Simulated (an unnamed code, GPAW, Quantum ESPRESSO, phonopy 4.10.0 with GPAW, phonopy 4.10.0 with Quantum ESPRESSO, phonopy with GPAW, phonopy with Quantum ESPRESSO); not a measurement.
## Li3Si (Pm-3m): what a setting does to phonons from forces

Which setting is enough for the force constants of Li3Si (Pm-3m)?

Program: Quantum ESPRESSO 7.5. Level of theory: DFT LDA, scalar-relativistic, plane waves, JTH PAW pseudopotentials (first level). Results are calculated unless marked as measured.

The structure was built from a prototype and need not be the compound's stable phase.

## 1. The structure

It takes space group Pm-3m (No. 221, cubic). The conventional cell has a = 4.215 Å, b = 4.215 Å, c = 4.215 Å, α = 90.00°, β = 90.00°, γ = 90.00°. Si has 12 Li at 2.98 Å nearest. Nearest to Li lie 4 Si at 2.98 Å and 8 Li at 2.98 Å. Farther neighbours are not listed.

## 2. A first look

A cheap run with smearing and empty bands tells whether the crystal has a gap, which sets the smearing width and the k meshes later on.

This step: DFT PBEsol, scalar-relativistic, plane waves, PAW; PAW set soft_1 (unnamed code).

input.yaml reads:

```yaml
crystal:
  lattice:
    - [4.21491297, 0.0, 0.0]
    - [0.0, 4.21491297, 0.0]
    - [0.0, 0.0, 4.21491297]
  atoms:
    - { symbol: Si, position: [0.0, 0.0, 0.0] }
    - { symbol: Li, position: [0.0, 0.5, 0.5] }
    - { symbol: Li, position: [0.5, 0.0, 0.5] }
    - { symbol: Li, position: [0.5, 0.5, 0.0] }
kpoints:
  mp_grid: { grid: [4, 4, 4] }
hamiltonian:
  xc: pbesol
  pseudopotentials: { kind: paw, paw: { folder: soft_1 }, xc_functional: pbe }
scf:
  occupations: { method: gaussian, width: 0.1 }
output:
  forces: true
  stress: true
  eigenvalues: true
```

Run with:

```
$ dft run input.yaml --threads 2 --pin off --max-ram 5120MiB --backend cpu --events-out ev --progress --plain --runs-dir out
```

Planned after this: the level's own cell, Quantum ESPRESSO LDA; displaced cells, Quantum ESPRESSO LDA (own cell); from forces to phonons, Quantum ESPRESSO LDA (own cell); displaced cells, basis dzp; forces on displaced atoms, basis sz(dzp); force constants by phonopy, basis sz(dzp); the two compared: Quantum ESPRESSO LDA JTH PAW 50 (own cell) and GPAW LDA sz(dzp); displaced cells, basis szp(dzp); forces on displaced atoms, basis dz(dzp); the ladder. Settings of the main run: X LDA, P JTH PAW, cutoff 50 Ry, smearing width 0.00735 Ry, 10×10×10 k-mesh, own relaxed cell on, 1×1×1 supercell, displacement 0.02 Å, n displaced cells 2.

Before running: what should come out for the highest and lowest optical mode, Quantum ESPRESSO LDA JTH PAW 50 (own cell)?

No other member stays within 5 cm⁻¹ of the first run. With Quantum ESPRESSO LDA the optical modes of Li3Si at the zone centre run from 266 to 452 cm⁻¹, so it is stable at Γ. No row of the table has an imaginary mode at the zone centre; other wavevectors were not solved.

```
highest and lowest optical mode, Quantum ESPRESSO LDA JTH PAW 50 (own cell) : 452 and 266 cm⁻¹
highest and lowest optical mode, GPAW LDA sz(dzp)                           : 550 and 308 cm⁻¹
highest optical zone-centre mode (no LO-TO term) (first level)              : 451.6 cm⁻¹
```

All members share one cell. These are harmonic frequencies at zero temperature: anharmonic shifts and linewidths and thermal expansion are left out. In a metal the frequencies hang on the k mesh and the smearing, most of all near Kohn anomalies. The runs are without spin polarisation, although the cell has an odd electron count or an open d or f shell, so a magnetic state was not tested. The unnamed code's run uses PAW files made for PBE under another functional. The structure is a hypothetical one, built on a prototype. The electrons are smeared by 0.1 eV in the forces, which acts like an electron temperature; in a metal or semimetal, modes can move by several per cent with it and with the k mesh.

Measured cost of this study's runs, whether or not they are used above (Li3Si, 4 atoms), on shared hosts:

| program | run | level | k-mesh | cutoff | basis | supercell | hardware | wall time |
| --- | --- | --- | --- | --- | --- | --- | --- | --- |
| unnamed code | SCF | PBEsol | 4×4×4 | 420 eV | – | – | 2 threads of Intel Xeon at 2.70GHz | 0.52 s |

[Host names and launcher messages were left out of these logs when they were recorded.]

[Logs are printed without paths, hosts, clocks, repeated set-up lines and the standing remarks that a program may print on its own settings, such as how far it seeks lower states.]

[Hosts, paths, dates, database ids (printed as entryN), source tags and the programs' standing remarks are cut or masked in the printed files.]
